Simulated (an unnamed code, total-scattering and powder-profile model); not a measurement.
**What does this PDF say?**

The sample is crystalline SbP. G(r) = 4πr[ρ(r) − ρ₀] is calculated in real space: each pair gives a Gaussian of variance (Ui + Uj)(1 − δ₂/r² + Qbroad²r²) and weight bi bj/⟨b⟩², damped by exp(−(Qdamp r)²/2) and cut at Qmax. Settings: neutron weights, Uiso Sb 0.0057, P 0.0094 Å², Qmax 25 Å⁻¹, Qdamp 0.017 Å⁻¹, Qbroad 0 Å⁻¹, δ₂ 1 Å², r up to 8.0 Å.

```text
 1.00  -0.56   1.20  -0.68   1.40  -0.79   1.60  -0.89
 1.80  -1.00   2.00  -1.12   2.20  -1.24   2.40  -0.94
 2.60   2.26   2.80   0.45   3.00   1.67   3.20  -0.71
 3.40  -1.89   3.60  -1.87   3.80   1.27   4.00   6.61
 4.20   0.22   4.40  -2.31   4.60  -0.94   4.80   0.54
 5.00  -0.70   5.20  -2.43   5.40  -2.02   5.60   0.34
 5.80  -1.65   6.00   0.07   6.20   4.12   6.40  -0.04
 6.60   0.39   6.80   5.50   7.00   2.16   7.20  -1.93
 7.40  -4.00   7.60  -3.97   7.80  -1.91   8.00  -1.31
```
(pairs of r in Å and G in Å⁻²)

**Question.** Assign the peaks at low r and give the coordination.

| maximum (Å) | G (Å⁻²) | heaviest pairs near it |
| --- | --- | --- |
| 2.64 | 2.5 | Sb–P 2.641 Å, 3 per Sb on average |
| 3.02 | 1.7 | Sb–P 3.025 Å, 3 per Sb on average |
| 3.99 | 6.6 | Sb–Sb 3.925 to 4.053 Å, 12 per Sb on average; P–P 3.925 to 4.053 Å, 12 per P on average |

Weights bi bj/⟨b⟩² an atom pair: Sb–Sb 1.08, Sb–P 1.00, P–P 0.92.

Some elements scatter nearly alike (Sb and P), so their split among the neighbours comes from the model, not from G(r).

Below the shortest distance G follows −4πρ₀r with ρ₀ = 0.0446 Å⁻³, a slope of -0.561 Å⁻³. The cut at Qmax adds ripples of period 2π/Qmax = 0.25 Å.

The structure:

Space group R3m (no. 160), a = 3.9248 Å, c = 10.0823 Å.

| site | atom | x | y | z |
| --- | --- | --- | --- | --- |
| 3a | Sb | 2/3 | 1/3 | 0.0958 |
| 3a | P | 0 | 0 | 0.2303 |

The structure is made up (other elements in a known structure type) and was relaxed with DFT (PBEsol) in that symmetry; it need not be stable.

The run (unnamed code, cell relaxation, PBEsol, SbP, 2 atoms, k-mesh 8×8×8, cutoff 420 eV) took 7.2 s on 4 threads of Arm Neoverse V1, shared host.

[Logs are printed without paths, hosts, clocks, repeated set-up lines and the standing remarks that a program may print on its own settings, such as how far it seeks lower states.]

[A formula made up here can match a known compound.]
